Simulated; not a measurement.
## Rh_Be in Be3N2 (P6_3/mmc): charge-transition levels and formation energies

Charge states of Rh_Be in Be3N2 (P6_3/mmc), set against the band edges. Model: a cell of 120 host atoms with 1 Be taken out and 1 Rh put in.

Calculated with an electronic-structure code; place-levels on PBEsol runs: charge-transition levels and formation energies with image-charge correction and potential alignment at the atomic sites.

## 1. The structure

The cell holds 120 atoms: 71 Be, 48 N and 1 Rh. Cell: a = 9.829 Å, b = 9.829 Å, c = 9.710 Å, α = 90.0°, β = 90.0°, γ = 120.0°. It derives from Be3N2 (space group P6_3/mmc). Nearest the centre at fractional (0.500, 0.500, 0.750): Rh106 at 0.00 Å, N118 at 1.64 Å, N119 at 1.64 Å, N30 at 1.64 Å, Be94 at 2.34 Å, Be97 at 2.34 Å, Be9 at 2.34 Å, Be6 at 2.34 Å.

Screening for the image-charge correction: ε∞ = (4.54, 4.54, 5.47), ε0 = (11.71, 11.71, 32.82), computed on the host (DFPT, PBEsol).

The cell's shortest repeat is 9.7 Å.

## 2. What was run first

Levels follow from differences of total energies between charge states, each relaxed by itself.

Each atom starts 0.05 Å or so off its site in a random direction: a symmetric start keeps its symmetry, and would miss off-centre moves and Jahn–Teller distortions. Forces are taken at one point at (¼, ¼, ¼). The cell holds 1 electron more than the neutral one, with a uniform background that keeps it neutral on the whole.

The sampling was tested on the host first: at the k-points planned (1x1x1 shifted 0.25 0.25 0.25) its energy lies -0.001 eV an atom from the dense-mesh value, under the bound of 0.02 eV set for this test; that bounds the host's error, not the defect's.

One state's input; the others differ in charge, spin, start and seed, and in occupations where the table says so.

qm1.relax/input.yaml

```yaml
crystal:
  lattice:
    - [8.51188336, 4.91433815, 0.0]
    - [-8.51188336, 4.91433815, 0.0]
    - [0.0, 0.0, 9.71005664]
  atoms:
    - { symbol: Be, position: [0.0, 0.33333333, 0.07824696] }
    - { symbol: Be, position: [0.16666667, 0.16666667, 0.07824696] }
    - { symbol: Be, position: [0.33333333, 0.0, 0.07824696] }
    - { symbol: Be, position: [0.0, 0.16666667, 0.57824696] }
    - { symbol: Be, position: [0.16666667, 0.0, 0.57824696] }
    - { symbol: Be, position: [0.33333333, 0.33333333, 0.57824696] }
    - { symbol: Be, position: [0.0, 0.16666667, 0.92175304] }
    - { symbol: Be, position: [0.16666667, 0.0, 0.92175304] }
    - { symbol: Be, position: [0.33333333, 0.33333333, 0.92175304] }
    - { symbol: Be, position: [0.0, 0.33333333, 0.42175304] }
    - { symbol: Be, position: [0.16666667, 0.16666667, 0.42175304] }
    - { symbol: Be, position: [0.33333333, 0.0, 0.42175304] }
    - { symbol: Be, position: [0.0, 0.0, 0.25] }
    - { symbol: Be, position: [0.16666667, 0.33333333, 0.25] }
    - { symbol: Be, position: [0.33333333, 0.16666667, 0.25] }
    - { symbol: Be, position: [0.0, 0.0, 0.75] }
    - { symbol: Be, position: [0.16666667, 0.33333333, 0.75] }
    - { symbol: Be, position: [0.33333333, 0.16666667, 0.75] }
    - { symbol: "N", position: [0.0, 0.0, 0.0] }
    - { symbol: "N", position: [0.16666667, 0.33333333, 0.0] }
    - { symbol: "N", position: [0.33333333, 0.16666667, 0.0] }
    - { symbol: "N", position: [0.0, 0.0, 0.5] }
    - { symbol: "N", position: [0.16666667, 0.33333333, 0.5] }
    - { symbol: "N", position: [0.33333333, 0.16666667, 0.5] }
    - { symbol: "N", position: [0.0, 0.33333333, 0.25] }
    - { symbol: "N", position: [0.16666667, 0.16666667, 0.25] }
    - { symbol: "N", position: [0.33333333, 0.0, 0.25] }
    - { symbol: "N", position: [0.0, 0.16666667, 0.75] }
    - { symbol: "N", position: [0.16666667, 0.0, 0.75] }
    - { symbol: "N", position: [0.33333333, 0.33333333, 0.75] }
    - { symbol: Be, position: [0.0, 0.83333333, 0.07824696] }
    - { symbol: Be, position: [0.16666667, 0.66666667, 0.07824696] }
    - { symbol: Be, position: [0.33333333, 0.5, 0.07824696] }
    - { symbol: Be, position: [0.0, 0.66666667, 0.57824696] }
    - { symbol: Be, position: [0.16666667, 0.5, 0.57824696] }
    - { symbol: Be, position: [0.33333333, 0.83333333, 0.57824696] }
    - { symbol: Be, position: [0.0, 0.66666667, 0.92175304] }
    - { symbol: Be, position: [0.16666667, 0.5, 0.92175304] }
    - { symbol: Be, position: [0.33333333, 0.83333333, 0.92175304] }
    - { symbol: Be, position: [0.0, 0.83333333, 0.42175304] }
    - { symbol: Be, position: [0.16666667, 0.66666667, 0.42175304] }
    - { symbol: Be, position: [0.33333333, 0.5, 0.42175304] }
    - { symbol: Be, position: [0.0, 0.5, 0.25] }
    - { symbol: Be, position: [0.16666667, 0.83333333, 0.25] }
    - { symbol: Be, position: [0.33333333, 0.66666667, 0.25] }
    - { symbol: Be, position: [0.0, 0.5, 0.75] }
    - { symbol: Be, position: [0.16666667, 0.83333333, 0.75] }
    - { symbol: Be, position: [0.33333333, 0.66666667, 0.75] }
    - { symbol: "N", position: [0.0, 0.5, 0.0] }
    - { symbol: "N", position: [0.16666667, 0.83333333, 0.0] }
    - { symbol: "N", position: [0.33333333, 0.66666667, 0.0] }
    - { symbol: "N", position: [0.0, 0.5, 0.5] }
    - { symbol: "N", position: [0.16666667, 0.83333333, 0.5] }
    - { symbol: "N", position: [0.33333333, 0.66666667, 0.5] }
    - { symbol: "N", position: [0.0, 0.83333333, 0.25] }
    - { symbol: "N", position: [0.16666667, 0.66666667, 0.25] }
    - { symbol: "N", position: [0.33333333, 0.5, 0.25] }
    - { symbol: "N", position: [0.0, 0.66666667, 0.75] }
    - { symbol: "N", position: [0.16666667, 0.5, 0.75] }
    - { symbol: "N", position: [0.33333333, 0.83333333, 0.75] }
    - { symbol: Be, position: [0.5, 0.33333333, 0.07824696] }
    - { symbol: Be, position: [0.66666667, 0.16666667, 0.07824696] }
    - { symbol: Be, position: [0.83333333, 0.0, 0.07824696] }
    - { symbol: Be, position: [0.5, 0.16666667, 0.57824696] }
    - { symbol: Be, position: [0.66666667, 0.0, 0.57824696] }
    - { symbol: Be, position: [0.83333333, 0.33333333, 0.57824696] }
    - { symbol: Be, position: [0.5, 0.16666667, 0.92175304] }
    - { symbol: Be, position: [0.66666667, 0.0, 0.92175304] }
    - { symbol: Be, position: [0.83333333, 0.33333333, 0.92175304] }
    - { symbol: Be, position: [0.5, 0.33333333, 0.42175304] }
    - { symbol: Be, position: [0.66666667, 0.16666667, 0.42175304] }
    - { symbol: Be, position: [0.83333333, 0.0, 0.42175304] }
    - { symbol: Be, position: [0.5, 0.0, 0.25] }
    - { symbol: Be, position: [0.66666667, 0.33333333, 0.25] }
    - { symbol: Be, position: [0.83333333, 0.16666667, 0.25] }
    - { symbol: Be, position: [0.5, 0.0, 0.75] }
    - { symbol: Be, position: [0.66666667, 0.33333333, 0.75] }
    - { symbol: Be, position: [0.83333333, 0.16666667, 0.75] }
    - { symbol: "N", position: [0.5, 0.0, 0.0] }
    - { symbol: "N", position: [0.66666667, 0.33333333, 0.0] }
    - { symbol: "N", position: [0.83333333, 0.16666667, 0.0] }
    - { symbol: "N", position: [0.5, 0.0, 0.5] }
    - { symbol: "N", position: [0.66666667, 0.33333333, 0.5] }
    - { symbol: "N", position: [0.83333333, 0.16666667, 0.5] }
    - { symbol: "N", position: [0.5, 0.33333333, 0.25] }
    - { symbol: "N", position: [0.66666667, 0.16666667, 0.25] }
    - { symbol: "N", position: [0.83333333, 0.0, 0.25] }
    - { symbol: "N", position: [0.5, 0.16666667, 0.75] }
    - { symbol: "N", position: [0.66666667, 0.0, 0.75] }
    - { symbol: "N", position: [0.83333333, 0.33333333, 0.75] }
    - { symbol: Be, position: [0.5, 0.83333333, 0.07824696] }
    - { symbol: Be, position: [0.66666667, 0.66666667, 0.07824696] }
    - { symbol: Be, position: [0.83333333, 0.5, 0.07824696] }
    - { symbol: Be, position: [0.5, 0.66666667, 0.57824696] }
    - { symbol: Be, position: [0.66666667, 0.5, 0.57824696] }
    - { symbol: Be, position: [0.83333333, 0.83333333, 0.57824696] }
    - { symbol: Be, position: [0.5, 0.66666667, 0.92175304] }
    - { symbol: Be, position: [0.66666667, 0.5, 0.92175304] }
    - { symbol: Be, position: [0.83333333, 0.83333333, 0.92175304] }
    - { symbol: Be, position: [0.5, 0.83333333, 0.42175304] }
    - { symbol: Be, position: [0.66666667, 0.66666667, 0.42175304] }
    - { symbol: Be, position: [0.83333333, 0.5, 0.42175304] }
    - { symbol: Be, position: [0.5, 0.5, 0.25] }
    - { symbol: Be, position: [0.66666667, 0.83333333, 0.25] }
    - { symbol: Be, position: [0.83333333, 0.66666667, 0.25] }
    - { symbol: Rh, position: [0.5, 0.5, 0.75] }
    - { symbol: Be, position: [0.66666667, 0.83333333, 0.75] }
    - { symbol: Be, position: [0.83333333, 0.66666667, 0.75] }
    - { symbol: "N", position: [0.5, 0.5, 0.0] }
    - { symbol: "N", position: [0.66666667, 0.83333333, 0.0] }
    - { symbol: "N", position: [0.83333333, 0.66666667, 0.0] }
    - { symbol: "N", position: [0.5, 0.5, 0.5] }
    - { symbol: "N", position: [0.66666667, 0.83333333, 0.5] }
    - { symbol: "N", position: [0.83333333, 0.66666667, 0.5] }
    - { symbol: "N", position: [0.5, 0.83333333, 0.25] }
    - { symbol: "N", position: [0.66666667, 0.66666667, 0.25] }
    - { symbol: "N", position: [0.83333333, 0.5, 0.25] }
    - { symbol: "N", position: [0.5, 0.66666667, 0.75] }
    - { symbol: "N", position: [0.66666667, 0.5, 0.75] }
    - { symbol: "N", position: [0.83333333, 0.83333333, 0.75] }
  host:
    repeats: [2, 2, 1]
    atoms:
      - { symbol: Be, position: [0.0, 0.66666667, 0.07824696] }
      - { symbol: Be, position: [0.33333333, 0.33333333, 0.07824696] }
      # ... 28 more atoms of the perfect host
total_charge: -1
basis:
  ecutwfc: 420
  xc_grid: 2
hamiltonian:
  xc: pbesol
kpoints:
  mp_grid: { grid: [1, 1, 1], shift: [0.25, 0.25, 0.25] }
scf:
  occupations: { method: fixed }
  max_iter: 80
output:
  forces: true
  charged_corrections:
    epsilon: [4.54, 4.54, 5.47]
    static_epsilon: [11.71, 11.71, 32.82]
    defect_position: [0.5, 0.5, 0.75]
relax:
  f_tol: 0.02
  max_steps: 80
  random_displacement: { amplitude: 0.05, seed: 6993 }
checkpoint:
  write: "../qm1.relax.run"
  compress: false
  write_wavefunctions: true
  write_every: 100000
```

On the command line:

```sh
$ dft run input.yaml --threads 8 --pin off --max-ram 22609MiB --backend cpu --events-out ev --progress --plain --runs-dir out
```

Defect states can disperse in a cell of this size, so the energy is taken again at a 2×2×2 shifted mesh, on the relaxed structure.

The run of this state that the levels use, under PBEsol:

qm1.point/input.yaml

```yaml
crystal:
  checkpoint: "../qm1.relax.run"
  host: checkpoint
total_charge: -1
basis:
  ecutwfc: 420
  xc_grid: 2
hamiltonian:
  xc: pbesol
kpoints:
  mp_grid: { grid: [2, 2, 2], shift: [0.5, 0.5, 0.5] }
scf:
  occupations: { method: fermi_dirac, width: 0.01 }
  max_iter: 80
output:
  forces: true
  eigenvalues: true
  charged_corrections:
    epsilon: [4.54, 4.54, 5.47]
    static_epsilon: [11.71, 11.71, 32.82]
    defect_position: [0.5, 0.5, 0.75]
  eigenstates: { localisation: true }
  populations: true
  band_densities: [{ bands: [v1, v1] }, { bands: [c1, c1] }]
  write_density: true
  write_potential: true
  volumetric_format: npy
  elf: true
checkpoint:
  read: "../qm1.relax.run"
  write: "../qm1.point.run"
  compress: false
  write_wavefunctions: false
  write_every: 100000
```

Relaxations under PBEsol at one point at (¼, ¼, ¼); times on 8 threads of Arm Neoverse V2, shared host:

```csv
charge,moment (μB),occupations,outcome,steps,largest displacement against the far atoms (Å),time
−1,0,fixed,converged,17,0.50,2.3 min
−1,2,fixed,converged,6,0.33,97 s
0,1,fixed,converged,23,0.38,6 min
0,3,fixed,converged,6,0.34,95 s
+1,0,fixed,converged,29,0.29,5.9 min
+1,4,fixed,converged,7,0.34,2.7 min
+1,2,fixed,converged,23,0.34,9.3 min
+2,1,fixed,converged,19,0.34,9.6 min
+2,5,fixed,converged,10,0.28,3.5 min
+2,3,fixed,converged,10,0.33,3.8 min
```

Single points under PBEsol at a 2×2×2 shifted mesh; times on 8 threads of Arm Neoverse V2, shared host:

```csv
charge,moment (μB),occupations,outcome,time
−1,0,fermi-dirac,converged,74 s
−1,2,fermi-dirac,converged,2.8 min
0,1,fermi-dirac,converged,2.3 min
0,3,fermi-dirac,converged,2.7 min
+1,0,fermi-dirac,converged,90 s
+1,4,fermi-dirac,converged,2.4 min
+1,2,fermi-dirac,converged,2.7 min
+2,1,fermi-dirac,converged,2.6 min
+2,5,fermi-dirac,converged,2.4 min
+2,3,fermi-dirac,converged,2.6 min
```

Distances (Å) from Rh106 to the nearest atoms after relaxation with PBEsol:

```csv
charge,moment (μB),1.,2.,3.,4.,5.,6.
−1,0,N 1.94,N 1.94,N 2.10,Be 2.24,Be 2.24,Be 2.30
−1,2,N 1.96,N 1.97,N 1.97,Be 2.34,Be 2.35,Be 2.35
0,1,N 1.89,N 1.90,N 1.96,Be 2.31,Be 2.32,Be 2.35
0,3,N 1.97,N 1.97,N 1.97,Be 2.40,Be 2.40,Be 2.40
+1,0,N 1.86,N 1.86,N 1.86,Be 2.39,Be 2.39,Be 2.41
+1,4,N 1.89,N 1.97,N 1.99,Be 2.40,Be 2.40,N 2.45
+1,2,N 1.91,N 1.91,N 1.95,Be 2.40,Be 2.40,Be 2.40
+2,1,N 1.91,N 1.91,N 1.92,N 2.24,N 2.24,Be 2.43
+2,5,N 1.94,N 1.94,N 1.94,N 2.18,Be 2.35,Be 2.35
+2,3,N 1.86,N 1.86,N 1.98,Be 2.41,Be 2.42,N 2.42
```

[end of part 1 of 3]

[Logs are printed without paths, hosts, clocks, repeated set-up lines and the standing remarks that a program may print on its own settings, such as how far it seeks lower states.]

[Hosts, paths, dates, database ids (printed as entryN), source tags and the programs' standing remarks are cut or masked in the printed files.]

[Where a table of states has a column of steps, it counts the stored structures, which are thinned; the runs took as many ionic steps or more.]

[A defect's name tells the site on which it was built; relaxed atoms can leave that site.]

[For some hosts the program warned that the k-mesh of the response run may be too coarse for force constants and the static dielectric constant; such warnings are not shown here.]
